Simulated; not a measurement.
**Simulated STM of Au(310)**

Aim: Tersoff-Hamann images and vacuum spectra of Au(310).

Method: plane-wave DFT, PBE-D3(BJ), built-in PAW, in the first sound run; inputs show where later runs differ.

## Step 1: The structure

The cell holds 14 atoms: 14 Au. Its edges and angles: a = 4.080 Å, b = 6.451 Å, c = 25.386 Å, α = 90.0°, β = 90.0°, γ = 90.0°. Vacuum lies along c.

## Step 2: Relaxation

The structure is relaxed first, because levels and dipoles at a surface follow the positions of the outer atoms.

File input.yaml:

```yaml
crystal:
  lattice:
    - [4.08, 0.0, 0.0]
    - [0.0, 6.45104643, 0.0]
    - [0.0, 0.0, 25.3863603548]
  atoms:
    - { symbol: Au, position: [0.5, 0.9, 0.3348254685] }
    - { symbol: Au, position: [0.0, 0.2, 0.3602369349] }
    - { symbol: Au, position: [0.5, 0.5, 0.3856484013] }
    - { symbol: Au, position: [0.0, 0.8, 0.4110598677] }
    - { symbol: Au, position: [0.5, 0.1, 0.436471334] }
    - { symbol: Au, position: [0.0, 0.4, 0.4618828004] }
    - { symbol: Au, position: [0.5, 0.7, 0.4872942668] }
    - { symbol: Au, position: [0.0, 0.0, 0.5127057332] }
    - { symbol: Au, position: [0.5, 0.3, 0.5381171996] }
    - { symbol: Au, position: [0.0, 0.6, 0.563528666] }
    - { symbol: Au, position: [0.5, 0.9, 0.5889401323] }
    - { symbol: Au, position: [0.0, 0.2, 0.6143515987] }
    - { symbol: Au, position: [0.5, 0.5, 0.6397630651] }
    - { symbol: Au, position: [0.0, 0.8, 0.6651745315] }
kpoints:
  mp_grid: { grid: [7, 5, 1] }
hamiltonian:
  xc: pbe
  dispersion: d3bj
scf:
  occupations: { method: fermi_dirac, width: 0.1 }
  convergence: { dr2_threshold: 1.0e-08 }
efield:
  axis: 3
  dipole_correction: true
  ramp_position: 0.97
  ramp_width: 0.06
relax:
  f_tol: 0.015
  max_steps: 90
  constraints: [{ sites: [0, 1, 2, 3] }]
output:
  write_potential: true
  write_density: true
  volumetric_format: npy
```

Launch:

```sh
$ dft run input.yaml --threads 4 --pin off --max-ram 12288MiB --backend cpu --events-out ev --progress --plain --runs-dir out
```

Numbers of over 12 decimals in the logs are rounded to 6 here.

The log of the run:

```text
Engine: dft, aarch64-unknown-linux-gnu
Pseudopotentials: kind: paw
Pseudopotential: Au, paw, valence charge 19, recommended cutoff 420 eV (normal), Au.paw
Functional definition: PBE
  parameter kappa = 0.804
  parameter beta = 0.066725
  exchange = pbe_x(kappa = kappa, mu = beta*pi^2/3)
  correlation = pbe_c(beta = beta)
Crystal: 14 atoms, lattice volume = 668.176 Å³
Basis set: ecut = 420 eV, 13061 PW (Γ), exchange–correlation on 60×90×360 points (8 copies of the dense FFT grid, shifted against one another)
Bands: 160, of which v1, the nominal top of the filled ones, is band 133 counted from 1 (132 counted from 0)
Symmetry: 2 space group operations
k-points: 12 of 35 (time reversal used)
Non-local potential: Au, projectors of the file, l = 0: 3, l = 1: 2, l = 2: 2, l = 3: 1
PAW form: soft (Blöchl's): semilocal exchange-correlation on the pseudo side does not see the compensation charge
PAW one-centre angular grid: Au, 590 points (default); XC on 64 Gauss nodes
Initial density: superposition of atomic densities (neutral atoms: chi_scale 0, normalization atom), corrected by the library's trained network
Initial wavefunctions: pseudopotential atomic-orbital guess
Functional: x = pbe(κ = 0.804, μ = 0.219515), c = pbe(β = 0.066725)
SCF iter   1: F=—  HF=-184094.155330 eV  |F-HF|=—  |Δ(HF+E_count)|=         —  Δρ=2.41e-3  dr2=5.55e-1  ethr=1.77e-3  p=0.000 e·Å  D=2.73e-14 V/Å  ΔV_dip=-0.00 eV  dr2_dipole=5.66e-8  V_vac-E_F(+/−)=4.58/4.58 eV  ⟨swp⟩=6.7  Hψ=7558  notcnv=0  defer=125
efield: sawtooth ramp at fractional position 0.9700 (set: `efield.ramp_position`, or a place that a band, a saddle search or an elastic batch's reference lends), width 0.0600; the density the first Hamiltonian is built on has a dipole p = 0.000 e·Å; the dipole correction subtracts the counter field D = 2.73e-14 V/Å, which shifts the + side's vacuum level by -0.00 eV against the − side's; the planar-averaged density in the ramp window peaks in size at 7.4e-6 e/Å³
preconditioner: auto → LDOS  [metal: Δε(μ)=0.104 eV  Ē_g=8.695 eV  σ=0.100 eV  W_gap=0.24  n_scr=148 (ndim 8)  ℏωp=17.8 eV  f_vac=0.586  D(μ)=4.21/eV (n_scr^D=14)  β→1.0]
SCF iter   2: F=—  HF=-184094.163206 eV  |F-HF|=—  |Δ(HF+E_count)|=   7.88e-3  Δρ=1.86e-3  dr2=1.03e-1  ethr=2.09e-4  p=0.000 e·Å  D=2.76e-5 V/Å  ΔV_dip=-0.00 eV  dr2_dipole=2.53e-8  V_vac-E_F(+/−)=5.03/5.03 eV  ⟨swp⟩=2.1  Hψ=3038  notcnv=0  defer=167
SCF iter   3: F=—  HF=-184094.151231 eV  |F-HF|=—  |Δ(HF+E_count)|=   1.20e-2  Δρ=4.98e-4  dr2=2.72e-3  ethr=3.86e-5  p=-0.000 e·Å  D=-1.35e-5 V/Å  ΔV_dip=0.00 eV  dr2_dipole=2.85e-8  V_vac-E_F(+/−)=4.94/4.94 eV  ⟨swp⟩=2.0  Hψ=2731  notcnv=0  defer=167
SCF iter   4: F=—  HF=-184094.150822 eV  |F-HF|=—  |Δ(HF+E_count)|=   4.09e-4  Δρ=1.58e-4  dr2=2.98e-4  ethr=1.02e-6  p=0.000 e·Å  D=5.47e-6 V/Å  ΔV_dip=-0.00 eV  dr2_dipole=1.01e-10  V_vac-E_F(+/−)=4.96/4.96 eV  ⟨swp⟩=3.2  Hψ=3960  notcnv=0  defer=167
SCF iter   5: F=—  HF=-184094.150788 eV  |F-HF|=—  |Δ(HF+E_count)|=   3.42e-5  Δρ=3.95e-5  dr2=1.34e-5  ethr=1.12e-7  p=-0.000 e·Å  D=-1.52e-6 V/Å  ΔV_dip=0.00 eV  dr2_dipole=4.54e-10  V_vac-E_F(+/−)=4.97/4.97 eV  ⟨swp⟩=2.1  Hψ=2717  notcnv=0  defer=167
SCF iter   6: F=—  HF=-184094.150968 eV  |F-HF|=—  |Δ(HF+E_count)|=   1.81e-4  Δρ=1.53e-5  dr2=2.04e-6  ethr=5.04e-9  p=0.000 e·Å  D=3.74e-7 V/Å  ΔV_dip=-0.00 eV  dr2_dipole=7.85e-14  V_vac-E_F(+/−)=4.97/4.97 eV  ⟨swp⟩=2.7  Hψ=3688  notcnv=0  defer=162
SCF iter   7: F=—  HF=-184094.150969 eV  |F-HF|=—  |Δ(HF+E_count)|=   7.85e-7  Δρ=4.32e-6  dr2=1.37e-7  ethr=7.68e-10  p=-0.000 e·Å  D=-3.30e-8 V/Å  ΔV_dip=0.00 eV  dr2_dipole=2.91e-12  V_vac-E_F(+/−)=4.97/4.97 eV  ⟨swp⟩=2.0  Hψ=2676  notcnv=0  defer=162
SCF iter   8: F=—  HF=-184094.150969 eV  |F-HF|=—  |Δ(HF+E_count)|=   1.94e-7  Δρ=1.33e-6  dr2=1.68e-8  ethr=5.15e-11  p=-0.000 e·Å  D=-1.24e-8 V/Å  ΔV_dip=0.00 eV  dr2_dipole=5.73e-13  V_vac-E_F(+/−)=4.97/4.97 eV  ⟨swp⟩=2.0  Hψ=2744  notcnv=0  defer=162
SCF iter   9: F=-184094.150969 eV  HF=-184094.150969 eV  |F-HF|=1.66e-8  |Δ(HF+E_count)|=   2.36e-8  Δρ=3.89e-7  dr2=9.41e-10  ethr=3.76e-12  p=0.000 e·Å  D=1.28e-9 V/Å  ΔV_dip=-0.00 eV  dr2_dipole=1.22e-14  V_vac-E_F(+/−)=4.97/4.97 eV  ⟨swp⟩=9.8  Hψ=12469  notcnv=0
SCF 1 converged in 9 iterations: F = -184094.150969 eV  dr2 = 9.41e-10
  greatest PAW one-centre occupation: 1.000 electrons in one spin orbital (limit 2), on the Au atom at site 3 (counted from 0), in its partial waves of l = 0
relax step   1: F+E_penalty+E_count = -184094.15096940 eV  Δ(F+E_penalty+E_count) = +0.000e0 eV  max|allowed force component| = 5.472e-1 eV/Å  Δτ_max = 0.0000 Å  (9 SCF iters, accepted)
Initial density: handed on by an earlier stage of this run
Initial wavefunctions: those handed on with the density
iter 1 solved again at ethr=5.39e-5 eV; its pass at ethr=3.10e-3 eV (dr2=1.43e-1 eV) is discarded
SCF iter   1: F=—  HF=-184094.317110 eV  |F-HF|=—  |Δ(HF+E_count)|=         —  Δρ=4.32e-3  dr2=1.32e-1  ethr=5.39e-5  p=-0.000 e·Å  D=-5.42e-7 V/Å  ΔV_dip=0.00 eV  dr2_dipole=5.44e-3  V_vac-E_F(+/−)=4.99/4.99 eV  ⟨swp⟩=2.1  Hψ=7656  notcnv=0  defer=162
efield: sawtooth ramp at fractional position 0.9700 (set: `efield.ramp_position`, or a place that a band, a saddle search or an elastic batch's reference lends), width 0.0600; the density the first Hamiltonian is built on has a dipole p = -0.000 e·Å; the dipole correction subtracts the counter field D = -5.42e-7 V/Å, which shifts the + side's vacuum level by +0.00 eV against the − side's; the planar-averaged density in the ramp window peaks in size at 3.6e-6 e/Å³
preconditioner: auto → LDOS  [metal: Δε(μ)=0.029 eV  Ē_g=8.751 eV  σ=0.100 eV  W_gap=0.07  n_scr=148 (ndim 8)  ℏωp=17.8 eV  f_vac=0.585  D(μ)=4.39/eV (n_scr^D=14)  β→1.0]
SCF iter   2: F=—  HF=-184094.315546 eV  |F-HF|=—  |Δ(HF+E_count)|=   1.56e-3  Δρ=2.82e-3  dr2=1.23e-1  ethr=4.96e-5  p=-0.002 e·Å  D=-6.33e-4 V/Å  ΔV_dip=0.02 eV  dr2_dipole=1.17e-2  V_vac-E_F(+/−)=5.00/4.98 eV  ⟨swp⟩=2.1  Hψ=3130  notcnv=0  defer=162
SCF iter   3: F=—  HF=-184094.287577 eV  |F-HF|=—  |Δ(HF+E_count)|=   2.80e-2  Δρ=4.74e-4  dr2=1.66e-3  ethr=4.61e-5  p=-0.004 e·Å  D=-1.17e-3 V/Å  ΔV_dip=0.03 eV  dr2_dipole=1.28e-4  V_vac-E_F(+/−)=5.01/4.98 eV  ⟨swp⟩=2.0  Hψ=2978  notcnv=0  defer=162
SCF iter   4: F=—  HF=-184094.287434 eV  |F-HF|=—  |Δ(HF+E_count)|=   1.43e-4  Δρ=2.05e-4  dr2=3.94e-4  ethr=6.23e-7  p=-0.005 e·Å  D=-1.25e-3 V/Å  ΔV_dip=0.03 eV  dr2_dipole=1.45e-5  V_vac-E_F(+/−)=5.01/4.98 eV  ⟨swp⟩=2.8  Hψ=3356  notcnv=0  defer=162
[...]
SCF iter   6: F=—  HF=-184094.302136 eV  |F-HF|=—  |Δ(HF+E_count)|=   1.54e-4  Δρ=9.57e-6  dr2=1.49e-6  ethr=7.23e-9  p=-0.007 e·Å  D=-1.84e-3 V/Å  ΔV_dip=0.05 eV  dr2_dipole=2.03e-7  V_vac-E_F(+/−)=5.03/4.99 eV  ⟨swp⟩=2.0  Hψ=2947  notcnv=0  defer=171
SCF iter   7: F=—  HF=-184094.302136 eV  |F-HF|=—  |Δ(HF+E_count)|=   2.36e-7  Δρ=2.51e-6  dr2=3.94e-8  ethr=5.59e-10  p=-0.007 e·Å  D=-1.85e-3 V/Å  ΔV_dip=0.05 eV  dr2_dipole=1.61e-9  V_vac-E_F(+/−)=5.03/4.99 eV  ⟨swp⟩=2.0  Hψ=2712  notcnv=0  defer=171
SCF iter   8: F=-184094.302136 eV  HF=-184094.302136 eV  |F-HF|=1.33e-8  |Δ(HF+E_count)|=   8.29e-8  Δρ=6.82e-7  dr2=3.69e-9  ethr=3.76e-12  p=-0.007 e·Å  D=-1.85e-3 V/Å  ΔV_dip=0.05 eV  dr2_dipole=5.89e-11  V_vac-E_F(+/−)=5.03/4.99 eV  ⟨swp⟩=10.8  Hψ=13636  notcnv=0
SCF 3 converged in 8 iterations: F = -184094.302136 eV  dr2 = 3.69e-9
relax step   3: F+E_penalty+E_count = -184094.30213626 eV  Δ(F+E_penalty+E_count) = -1.460e-2 eV  max|allowed force component| = 3.974e-2 eV/Å  Δτ_max = 0.0816 Å  (8 SCF iters, accepted)
SCF iter   1: F=—  HF=-184094.303919 eV  |F-HF|=—  |Δ(HF+E_count)|=         —  Δρ=8.17e-4  dr2=3.34e-3  ethr=1.41e-5  p=-0.007 e·Å  D=-1.85e-3 V/Å  ΔV_dip=0.05 eV  dr2_dipole=8.36e-7  V_vac-E_F(+/−)=5.04/4.99 eV  ⟨swp⟩=3.4  Hψ=4230  notcnv=0  defer=176
efield: sawtooth ramp at fractional position 0.9700 (set: `efield.ramp_position`, or a place that a band, a saddle search or an elastic batch's reference lends), width 0.0600; the density the first Hamiltonian is built on has a dipole p = -0.007 e·Å; the dipole correction subtracts the counter field D = -1.85e-3 V/Å, which shifts the + side's vacuum level by +0.05 eV against the − side's; the planar-averaged density in the ramp window peaks in size at 3.5e-6 e/Å³
preconditioner: auto → LDOS  [metal: Δε(μ)=0.006 eV  Ē_g=8.744 eV  σ=0.100 eV  W_gap=0.02  n_scr=148 (ndim 8)  ℏωp=17.8 eV  f_vac=0.583  D(μ)=4.32/eV (n_scr^D=14)  β→1.0]
SCF iter   2: F=—  HF=-184094.303425 eV  |F-HF|=—  |Δ(HF+E_count)|=   4.95e-4  Δρ=4.37e-4  dr2=1.68e-3  ethr=1.25e-6  p=-0.007 e·Å  D=-1.87e-3 V/Å  ΔV_dip=0.05 eV  dr2_dipole=3.81e-5  V_vac-E_F(+/−)=5.04/4.99 eV  ⟨swp⟩=2.3  Hψ=3644  notcnv=0  defer=176
SCF iter   3: F=—  HF=-184094.302821 eV  |F-HF|=—  |Δ(HF+E_count)|=   6.04e-4  Δρ=7.76e-5  dr2=5.92e-5  ethr=6.30e-7  p=-0.007 e·Å  D=-1.97e-3 V/Å  ΔV_dip=0.05 eV  dr2_dipole=2.44e-6  V_vac-E_F(+/−)=5.04/4.99 eV  ⟨swp⟩=2.1  Hψ=2964  notcnv=0  defer=176
SCF iter   4: F=—  HF=-184094.302810 eV  |F-HF|=—  |Δ(HF+E_count)|=   1.07e-5  Δρ=2.73e-5  dr2=8.70e-6  ethr=2.22e-8  p=-0.007 e·Å  D=-1.96e-3 V/Å  ΔV_dip=0.05 eV  dr2_dipole=5.94e-7  V_vac-E_F(+/−)=5.04/4.99 eV  ⟨swp⟩=3.0  Hψ=3672  notcnv=0  defer=176
SCF iter   5: F=—  HF=-184094.303004 eV  |F-HF|=—  |Δ(HF+E_count)|=   1.94e-4  Δρ=5.71e-6  dr2=3.24e-7  ethr=3.27e-9  p=-0.007 e·Å  D=-1.98e-3 V/Å  ΔV_dip=0.05 eV  dr2_dipole=4.66e-8  V_vac-E_F(+/−)=5.04/4.99 eV  ⟨swp⟩=2.1  Hψ=2835  notcnv=0  defer=176
SCF iter   6: F=—  HF=-184094.303004 eV  |F-HF|=—  |Δ(HF+E_count)|=   1.85e-8  Δρ=1.59e-6  dr2=3.11e-8  ethr=1.22e-10  p=-0.007 e·Å  D=-1.98e-3 V/Å  ΔV_dip=0.05 eV  dr2_dipole=3.31e-9  V_vac-E_F(+/−)=5.04/4.99 eV  ⟨swp⟩=2.2  Hψ=2920  notcnv=0  defer=176
SCF iter   7: F=-184094.303004 eV  HF=-184094.303004 eV  |F-HF|=1.11e-8  |Δ(HF+E_count)|=   1.25e-8  Δρ=4.55e-7  dr2=9.41e-10  ethr=3.76e-12  p=-0.007 e·Å  D=-1.99e-3 V/Å  ΔV_dip=0.05 eV  dr2_dipole=1.48e-11  V_vac-E_F(+/−)=5.04/4.99 eV  ⟨swp⟩=10.1  Hψ=13011  notcnv=0
SCF 4 converged in 7 iterations: F = -184094.303004 eV  dr2 = 9.41e-10
relax step   4: F+E_penalty+E_count = -184094.30300370 eV  Δ(F+E_penalty+E_count) = -8.674e-4 eV  max|allowed force component| = 1.023e-2 eV/Å  Δτ_max = 0.0258 Å  (7 SCF iters, accepted)
NSCF: frozen V_eff on 12 k-points
the band table was solved once a step of the walk had ended and its energy, with any forces and stress, was formed, with the checks that follow a solve (9941 applications of the Hamiltonian). They found nothing against the state; the energy, forces and stress were not computed again (output.eigenvalues in the input reference)
SCF converged after 7 iterations
Free energy (F): -184094.303004 eV
Harris-Foulkes:  -184094.303004 eV  (|F-HF|=1.11e-8)
Internal energy: -184094.162369 eV  (E = F + TS)
E sigma→0 (E₀):  -184094.232686 eV
Entropy (-TS):   -0.140634 eV (-10.045 meV/atom)
Fermi energy:    4.074513 eV
Dipole field:    D = -0.001989 V/Å  (p = -0.007343 e·Å, saw-weighted, corrected)
Work function:   Φ+ = 5.0385 eV   Φ− = 4.9880 eV
Levels:          The Fermi level and band energies are counted from a zero that moves with the ramp; work functions are not
--- Per-component energies (eV) ---
  E_band       = -7192.234405
  E_kinetic    = 8462.937164
  E_local      = -442447.091776  (includes V_loc(G=0)·N_el)
  E_nonlocal   = 1042.276954
  E_hartree    = 217329.700658
  E_xc         = -3184.479807
  E_vxc        = -3842.204432  (∫ρ·V_xc dr)
  E_paw        = -135897.062684  (= ΣΔE_a)
  E_vpaw       = -5067.607411  (= ΣTr[D̂ρ^β])
  E_aug_tail   = 0.020294  (compensation charges beyond the density's cutoff)
  E_efield     = 0.000007  (sawtooth field / dipole correction)
  E_vefield    = 0.035107  (∫n·V_field dr)
  E_ewald      = 170606.306921
  E_disp       = -6.770102  (pairwise vdW)
  E_smearing   = -0.140634  (= −TS)
  E_closure    = -0.000000  (closes the sum)
  Σ components = -184094.303004   (vs F -184094.303004, Δ=0.00e0)
--- Forces (eV/Å), atoms counted from 1 ---
  atom   1  Au     0.00000000     0.12215346     0.58556082
  atom   2  Au     0.00000000     0.04464963     0.02318865
  atom   3  Au    -0.00000000     0.00932335    -0.31105884
  atom   4  Au    -0.00000000    -0.18983313    -0.29993935
  atom   5  Au    -0.00000000    -0.00377931     0.00031217
  atom   6  Au    -0.00000000     0.00305184    -0.00147586
  atom   7  Au    -0.00000000     0.00123749     0.00665355
  atom   8  Au     0.00000000     0.00522903     0.00460381
  atom   9  Au     0.00000000    -0.00016320     0.00138738
  atom  10  Au     0.00000000     0.00371865     0.00231939
  atom  11  Au     0.00000000    -0.00433136    -0.00598410
  atom  12  Au     0.00000000     0.00345251    -0.01022737
  atom  13  Au    -0.00000000     0.00130836     0.00083088
  atom  14  Au    -0.00000000     0.00398126     0.00382396
  max |Σ_I F_I| component: 4.93e-6 eV/Å
--- Band table (eV; the first three rows and the last of 12) ---
  k-point 0: bands = [... 129 lower, 2.6826, 2.8557, 3.0204, 3.5953, 3.7068, 4.7344, 5.1347, 5.4687, ... 23 higher]
  k-point 1: bands = [... 129 lower, 2.6413, 2.7805, 3.1778, 3.7370, 3.8772, 4.9323, 5.2912, 5.7729, ... 23 higher]
  k-point 2: bands = [... 129 lower, 2.6376, 2.7206, 2.8042, 3.6055, 4.5626, 5.3900, 5.7365, 6.2200, ... 23 higher]
  k-point 11: bands = [... 129 lower, 2.9034, 3.0145, 3.2908, 3.5759, 3.7073, 4.0742, 4.4599, 4.9622, ... 23 higher]
--- Relaxed structure (4 steps of the walk, 4 accepted, 0 SCFs on fresh bases) ---
  F+E_penalty+E_count = -184094.30300370 eV   max|allowed force component| = 1.023e-2 eV/Å
  atoms:
    - { symbol: Au, position: [0.5, 0.900000, 0.3348254685] }
    - { symbol: Au, position: [0.0, 0.200000, 0.360237] }
    - { symbol: Au, position: [0.5, 0.5, 0.3856484013] }
    - { symbol: Au, position: [0.0, 0.800000, 0.411060] }
    - { symbol: Au, position: [0.5, 0.104593, 0.438010] }
    - { symbol: Au, position: [1.0913957116457821e-18, 0.406115, 0.463463] }
    - { symbol: Au, position: [0.5, 0.710087, 0.490446] }
    - { symbol: Au, position: [2.6629902574697953e-18, 0.00505179, 0.516561] }
    - { symbol: Au, position: [0.5, 0.303460, 0.541096] }
    - { symbol: Au, position: [1.2461150376830375e-18, 0.600912, 0.565333] }
    - { symbol: Au, position: [0.5, 0.924762, 0.596509] }
    - { symbol: Au, position: [7.570504287981395e-18, 0.213414, 0.625311] }
    - { symbol: Au, position: [0.5, 0.503940, 0.644077] }
    - { symbol: Au, position: [-8.054915163705417e-19, 0.796001, 0.664008] }
```

Wall time 3.3 min (4 threads of Arm Neoverse V1, shared host); peak memory 2.5 GiB; 13 min of CPU time.

Step by step:

| step | energy less that of the first step (eV) | largest force component (eV/Å) |
| --- | --- | --- |
| 1 | 0.0000 | 0.5472 |
| 2 | -0.1366 | 0.1424 |
| 3 | -0.1512 | 0.0397 |
| 4 | -0.1520 | 0.0102 |

The run keeps the 2 symmetry operations that it works with, so distortions that break them were not tested.

The atoms that moved most (Å):

| atom | dx | dy | dz | length |
| --- | --- | --- | --- | --- |
| Au12 | 0.000 | 0.087 | 0.278 | 0.291 |
| Au11 | 0.000 | 0.160 | 0.192 | 0.250 |
| Au13 | 0.000 | 0.025 | 0.110 | 0.112 |
| Au8 | 0.000 | 0.033 | 0.098 | 0.103 |
| Au7 | 0.000 | 0.065 | 0.080 | 0.103 |
| Au9 | 0.000 | 0.022 | 0.076 | 0.079 |
| Au6 | 0.000 | 0.039 | 0.040 | 0.056 |
| Au5 | 0.000 | 0.030 | 0.039 | 0.049 |

This step gave:

- energy at zero smearing: -184094.2327 eV
- work function, upper face: 5.038 eV
- work function, lower face: 4.988 eV
- dipole along the normal: -0.007343 e·Å
- step between the vacuum levels: 0.05048 eV

The relaxation took 4 steps and lowered the energy by 0.15 eV; the largest force on the free atoms ends at 0.010 eV/Å.

The work function of the upper face is 5.04 eV.

(Part 1 of 4 ends here.)

[Logs are printed without paths, hosts, clocks, repeated set-up lines and the standing remarks that a program may print on its own settings, such as how far it seeks lower states.]

[Hosts, paths, dates, database ids (printed as entryN), source tags and the programs' standing remarks are cut or masked in the printed files.]
